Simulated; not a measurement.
# SnSeS monolayer, Janus: phonon inputs changed, part 2 of 2

Which inputs matter for the phonons of SnSeS monolayer, Janus, and which break the run?

DFT LDA, scalar-relativistic, plane waves, PAW.

So far, highest frequency on the path or at a solved wavevector (cm⁻¹): step 3 (the dispersion) 330.

### 5. Test: a typed displacement of 0.0005 Å

The change under test: a typed displacement of 0.0005 Å. A short step drowns in force noise and a long one picks up anharmonic terms. Against the base run the input also has finite displacements, to which this key belongs, in place of linear response, in a 2×2×1 supercell and no typed dielectric and Born tensors.

The input, input.yaml:

```yaml
crystal:
  lattice:
    - [3.693866742, 0.0, 0.0]
    - [-1.846933371, 3.1989824368, 0.0]
    - [0.0, 0.0, 30.0]
  atoms:
    - { symbol: Sn, position: [0.0, 0.0, 0.3339030727] }
    - { symbol: S, position: [0.3333333333, 0.6666666667, 0.3821444804] }
    - { symbol: Se, position: [0.6666666667, 0.3333333333, 0.2806191135] }
  periodic: [true, true, false]
kpoints:
  mp_grid: { grid: [12, 12, 1] }
hamiltonian:
  xc: lda
scf:
  occupations: { method: fixed }
output:
  eigenvalues: true
phonons:
  method: fd
  supercell: [2, 2, 1]
  temperatures: { t_max: 1000, t_step: 50 }
  qpath:
    path:
      - [0.0, 0.0, 0.0]
      - [0.5, 0.0, 0.0]
      - [0.33333333, 0.33333333, 0.0]
      - [0.0, 0.0, 0.0]
    npoints: 10
  amplitude: 0.0005
```

Launch:

```
$ dft run input.yaml --threads 8 --pin off --max-ram 14336MiB --backend cpu --events-out ev --progress --plain --runs-dir out
```

Numbers of over 12 decimals in the logs are rounded to 6 here.

The log of the run:

```text
[...]
Crystal: 12 atoms, lattice volume = 1417.994 Å³
Basis set: ecut = 420 eV, 27809 PW (Γ)
Bands: 87, of which v1, the nominal top of the filled ones, is band 72 counted from 1 (71 counted from 0)
Symmetry: 24 space group operations
k-points: 7 of 36 (time reversal used)
[...]
SCF iter   1: F=—  HF=-48532.928385 eV  |F-HF|=—  |Δ(HF+E_count)|=         —  Δρ=6.28e-9  dr2=5.68e-13  ethr=1.00e-12  ⟨swp⟩=3.0  Hψ=1496  notcnv=0
[...]
SCF iter   2: F=-48532.928385 eV  HF=-48532.928385 eV  |F-HF|=4.66e-10  |Δ(HF+E_count)|=  1.46e-10  Δρ=2.70e-9  dr2=9.91e-14  ethr=1.00e-12  ⟨swp⟩=7.4  Hψ=2544  notcnv=0
SCF 1 converged in 2 iterations: F = -48532.928385 eV  dr2 = 9.91e-14
[...]
Symmetry: 2 space group operations
k-points: 13 of 36 (time reversal used)
iter 1 solved again at ethr=6.82e-10 eV; its pass at ethr=3.10e-3 eV (dr2=9.82e-7 eV) is discarded
[...]
SCF iter   9: F=-48532.928384 eV  HF=-48532.928384 eV  |F-HF|=1.75e-10  |Δ(HF+E_count)|=  2.91e-11  Δρ=3.48e-9  dr2=1.44e-13  ethr=1.00e-12  ⟨swp⟩=5.1  Hψ=5783  notcnv=0
SCF 2 converged in 9 iterations: F = -48532.928384 eV  dr2 = 1.44e-13
[...]
SCF iter   4: F=-48532.928384 eV  HF=-48532.928384 eV  |F-HF|=4.37e-11  |Δ(HF+E_count)|=  1.31e-10  Δρ=1.28e-9  dr2=1.02e-13  ethr=1.00e-12  ⟨swp⟩=4.3  Hψ=4027  notcnv=0
SCF 3 converged in 4 iterations: F = -48532.928384 eV  dr2 = 1.02e-13
[...]
SCF iter  10: F=-48532.928384 eV  HF=-48532.928384 eV  |F-HF|=2.26e-10  |Δ(HF+E_count)|=    0.00e0  Δρ=1.19e-9  dr2=3.18e-14  ethr=1.00e-12  ⟨swp⟩=7.0  Hψ=4882  notcnv=0
SCF 4 converged in 10 iterations: F = -48532.928384 eV  dr2 = 3.18e-14
[...]
SCF iter   4: F=-48532.928384 eV  HF=-48532.928384 eV  |F-HF|=0.00e0  |Δ(HF+E_count)|=  2.11e-10  Δρ=1.13e-9  dr2=6.20e-14  ethr=1.00e-12  ⟨swp⟩=4.2  Hψ=3806  notcnv=0
SCF 5 converged in 4 iterations: F = -48532.928384 eV  dr2 = 6.20e-14
[...]
SCF iter   9: F=-48532.928384 eV  HF=-48532.928384 eV  |F-HF|=8.73e-11  |Δ(HF+E_count)|=  6.55e-11  Δρ=2.08e-9  dr2=1.22e-13  ethr=1.00e-12  ⟨swp⟩=5.5  Hψ=5832  notcnv=0
SCF 6 converged in 9 iterations: F = -48532.928384 eV  dr2 = 1.22e-13
[...]
SCF iter   4: F=-48532.928384 eV  HF=-48532.928384 eV  |F-HF|=2.18e-10  |Δ(HF+E_count)|=  8.73e-11  Δρ=1.87e-9  dr2=1.28e-13  ethr=1.00e-12  ⟨swp⟩=4.5  Hψ=4647  notcnv=0
SCF 7 converged in 4 iterations: F = -48532.928384 eV  dr2 = 1.28e-13
SCF converged after 2 iterations
Free energy (F): -48532.928385 eV
[...]
Internal energy: -48532.928385 eV  (E = F + TS)
E sigma→0 (E₀):  -48532.928385 eV
Fermi energy:    -6.297059 eV
[...]
--- Forces (eV/Å), atoms counted from 1 ---
  atom   1  Sn     0.00000000     0.00000000    -0.00037637
  atom   2  S     -0.00000000     0.00000000    -0.00001630
  atom   3  Se     0.00000000    -0.00000000    -0.00001533
  atom   4  Sn     0.00000000     0.00000000    -0.00037637
  atom   5  S     -0.00000000     0.00000000    -0.00001630
  atom   6  Se    -0.00000000    -0.00000000    -0.00001533
  atom   7  Sn    -0.00000000     0.00000000    -0.00037637
  atom   8  S      0.00000000     0.00000000    -0.00001630
  atom   9  Se    -0.00000000    -0.00000000    -0.00001533
  atom  10  Sn    -0.00000000     0.00000000    -0.00037637
  atom  11  S     -0.00000000     0.00000000    -0.00001630
  atom  12  Se    -0.00000000    -0.00000000    -0.00001533
  max |Σ_I F_I| component: 1.63e-3 eV/Å
--- Band table (eV; the first three rows and the last of 7) ---
  k-point 0: bands = [... 68 lower, -6.7684, -6.7684, -6.2971, -6.2971, -5.4535, -5.4535, -5.4535, -4.5507, ... 11 higher]
  k-point 1: bands = [... 68 lower, -6.9820, -6.7885, -6.7333, -6.3084, -5.3104, -5.1078, -5.1078, -4.1782, ... 11 higher]
  k-point 2: bands = [... 68 lower, -7.0086, -7.0086, -6.6364, -6.3776, -4.8975, -4.4935, -4.4935, -3.9041, ... 11 higher]
  k-point 6: bands = [... 68 lower, -7.2601, -6.9399, -6.9399, -6.9399, -4.3104, -3.9427, -3.9427, -3.9427, ... 11 higher]
  ° read free of the cell's end (the report's vacuum.weakly_bound_levels)
--- Phonons: 6 displaced members + reference (amplitude 0.0005 Å, Σ member SCF iterations 40) ---
  symmetry images taken by strict's conditions (phonons.symmetry_images: auto; settled by no image being taken that strict refuses); asymmetry of the core-correction force 5.9e-5 eV/Å at the most on a site, 2.5e-4 eV/Å summed over every site of the supercell
  ASR residual: 3.137e-2 → 0.000e0 eV/Å²; symmetrization residual: 1.710e-4 eV/Å²
  largest component of a force at the reference: 3.8e-4 eV/Å
  ASR residual per site (eV/Å²): 3.04e-4 3.14e-2 1.31e-2
  Γ frequencies (cm⁻¹): 0.00 0.00 0.00 136.25 136.25 192.03 192.03 225.46 329.51
[...]
```

Run time: 49 s. Hardware: 8 threads of Intel Xeon 6975P-C (Granite Rapids), shared host; peak memory 4.7 GiB; 6.2 min of CPU time.

This step gave:

| Item | Value |
| --- | --- |
| atoms in the supercell | 12 |
| sum-rule residual before enforcement | 0.03137 eV/Å² |
| lowest frequency on the path | -21.83 cm⁻¹ |

Without the LO-TO term. Patterns of degenerate modes are one choice out of their space. The modes at Γ (shares of kinetic energy by element, %):

```csv
mode,frequency (cm⁻¹),symmetry,Sn %,S %,Se %
1,0.0,acoustic,52,14,34
2,0.0,acoustic,52,14,34
3,0.0,acoustic,52,14,34
4,136.2,E,22,14,65
5,136.2,E,22,14,65
6,192.0,E,27,72,1
7,192.0,E,27,72,1
8,225.5,A1,19,18,64
9,329.5,A1,30,68,2
```

With finite displacements and a typed displacement of 0.0005 Å in place of linear response, the modes at Γ move by less than 0.1 cm⁻¹.

### 6. Test: listed wavevectors

The change under test: listed wavevectors. Wavevectors can be solved one by one, with no interpolation. Against the base run the input also has no typed dielectric and Born tensors.

input.yaml, the sections that differ from step 5:

```yaml
phonons:
  method: dfpt
  qpoints: [[0.5, 0, 0], [0.5, 0.5, 0], [0.25, 0, 0]]
# crystal, kpoints, hamiltonian, scf, output: as in step 5
```

The log of the run:

```text
[...]
Crystal: 3 atoms, lattice volume = 354.498 Å³
Basis set: ecut = 420 eV, 6977 PW (Γ), exchange–correlation on 50×50×432 points (8 copies of the dense FFT grid, shifted against one another)
Bands: 22, of which v1, the nominal top of the filled ones, is band 18 counted from 1 (17 counted from 0)
Symmetry: 6 space group operations
k-points: 19 of 144 (time reversal used)
[...]
SCF iter   1: F=—  HF=-12133.250259 eV  |F-HF|=—  |Δ(HF+E_count)|=         —  Δρ=3.52e-3  dr2=1.10e-1  ethr=1.77e-3  ⟨swp⟩=7.7  Hψ=2208  notcnv=0  defer=37
[...]
SCF iter  12: F=-12133.232034 eV  HF=-12133.232034 eV  |F-HF|=3.64e-11  |Δ(HF+E_count)|=  7.28e-12  Δρ=2.13e-8  dr2=5.54e-12  ethr=1.00e-12  ⟨swp⟩=22.4  Hψ=3789  notcnv=0
SCF 1 converged in 12 iterations: F = -12133.232034 eV  dr2 = 5.54e-12
[...]
SCF converged after 12 iterations
Free energy (F): -12133.232034 eV
[...]
Internal energy: -12133.232034 eV  (E = F + TS)
E sigma→0 (E₀):  -12133.232034 eV
Fermi energy:    -6.297109 eV
[...]
--- Band table (eV; the first three rows and the last of 19) ---
  k-point 0: bands = [... 14 lower, -7.2574, -7.2574, -6.2971, -6.2971, -4.5507, -3.0839, -1.5121, -1.5121]
  k-point 1: bands = [... 14 lower, -7.5894, -7.4250, -6.7886, -6.3085, -4.1783, -2.6204, -1.6869, -1.3317]
  k-point 2: bands = [... 14 lower, -7.8076, -7.6916, -7.4582, -6.3777, -3.9041, -2.3140, -1.1994, -0.9093]
  k-point 18: bands = [... 14 lower, -10.1948, -9.9306, -7.4209, -7.2601, -4.3104, -0.9348, -0.8331, 0.5094]
[...]
ASR residual: 8.010e-5 → 0.000e0 eV/Å²; symmetrization residual: 2.590e-5 eV/Å²
  ASR residual per site (eV/Å²): 2.62e-5 8.01e-5 2.84e-5
  Γ frequencies (cm⁻¹): 0.00 0.00 0.00 136.25 136.25 192.03 192.03 225.47 329.51
  non-analytic LO–TO correction: not included (Born effective charges unavailable; polar crystals: no LO–TO splitting at Γ)
--- Phonons (arbitrary-q DFPT): 3 explicit q-points ---
  q = [0.5, 0, 0] (6 solved perturbations in 351 linear systems a pass and spin channel, the states on 74 of 144 k-point pairs; hermiticity 8.68e-7, symmetrization 6.31e-11): 61.92 77.74 133.27 139.52 174.28 204.42 209.64 261.22 285.81
[...]
```

It took 1.8 min on 8 threads; peak memory 2.9 GiB.

Numbers from this step:

* sum-rule residual before enforcement: 8.01e-5 eV/Å²

Frequencies (cm⁻¹) solved at each listed wavevector; negative means imaginary. Points related by symmetry give equal rows. Frequencies by wavevector, by row:

```csv
q in reciprocal lattice units,mode 1,mode 2,mode 3,mode 4,mode 5,mode 6,mode 7,mode 8,mode 9
0.5 0 0,61.9,77.7,133.3,139.5,174.3,204.4,209.6,261.2,285.8
0.5 0.5 0,61.9,77.7,133.3,139.5,174.3,204.4,209.6,261.2,285.8
0.25 0 0,33.4,60.2,106,135.4,180.9,198.7,208.6,256.9,296.5
```

Without the LO-TO term. Patterns of degenerate modes are one choice out of their space. The modes at Γ (shares of kinetic energy by element, %):

```csv
mode,frequency (cm⁻¹),symmetry,Sn %,S %,Se %
1,0.0,acoustic,52,14,34
2,0.0,acoustic,52,14,34
3,0.0,acoustic,52,14,34
4,136.2,E,22,14,65
5,136.2,E,22,14,65
6,192.0,E,27,72,1
7,192.0,E,27,72,1
8,225.5,A1,19,18,64
9,329.5,A1,30,68,2
```

Solved one by one, the lowest modes are 61.9 cm⁻¹ at q = (0.5, 0, 0), 61.9 cm⁻¹ at q = (0.5, 0.5, 0) and 33.4 cm⁻¹ at q = (0.25, 0, 0).

### 7. What came out

| Quantity | Value |
| --- | --- |
| highest optical mode at the zone centre (no LO-TO term), base | 330 cm⁻¹ |
| lowest optical zone-centre mode, base | 136 cm⁻¹ |
| highest optical mode at the zone centre (no LO-TO term), a typed displacement of 0.0005 Å | 330 cm⁻¹ |
| lowest optical zone-centre mode, a typed displacement of 0.0005 Å | 136 cm⁻¹ |
| highest optical mode at the zone centre (no LO-TO term), listed wavevectors | 330 cm⁻¹ |
| lowest optical zone-centre mode, listed wavevectors | 136 cm⁻¹ |

With finite displacements in a 5×5×3 supercell the run was refused at the start: a supercell that doesn't divide the k mesh. With finite displacements and a typed displacement of 0.0005 Å in place of linear response, the modes at Γ move by less than 0.1 cm⁻¹. Solved one by one, the lowest modes are 61.9 cm⁻¹ at q = (0.5, 0, 0), 61.9 cm⁻¹ at q = (0.5, 0.5, 0) and 33.4 cm⁻¹ at q = (0.25, 0, 0). In a sheet or slab the interpolated bending branch near Γ is rough, since the rotational sum rule isn't imposed. Dielectric tensors refer to the cell with its vacuum. The program warns that the interpolation holds no quadrupole term, so branches close to Γ can be off in this crystal. Spin-orbit coupling is left out, which can matter for the heavy elements here. The starting cell was built on a prototype and not taken from a measurement. These are harmonic frequencies at zero temperature: anharmonic shifts, linewidths and thermal expansion are left out.

[Logs are printed without paths, hosts, clocks, repeated set-up lines and the standing remarks that a program may print on its own settings, such as how far it seeks lower states.]

[Hosts, paths, dates, database ids (printed as entryN), source tags and the programs' standing remarks are cut or masked in the printed files.]
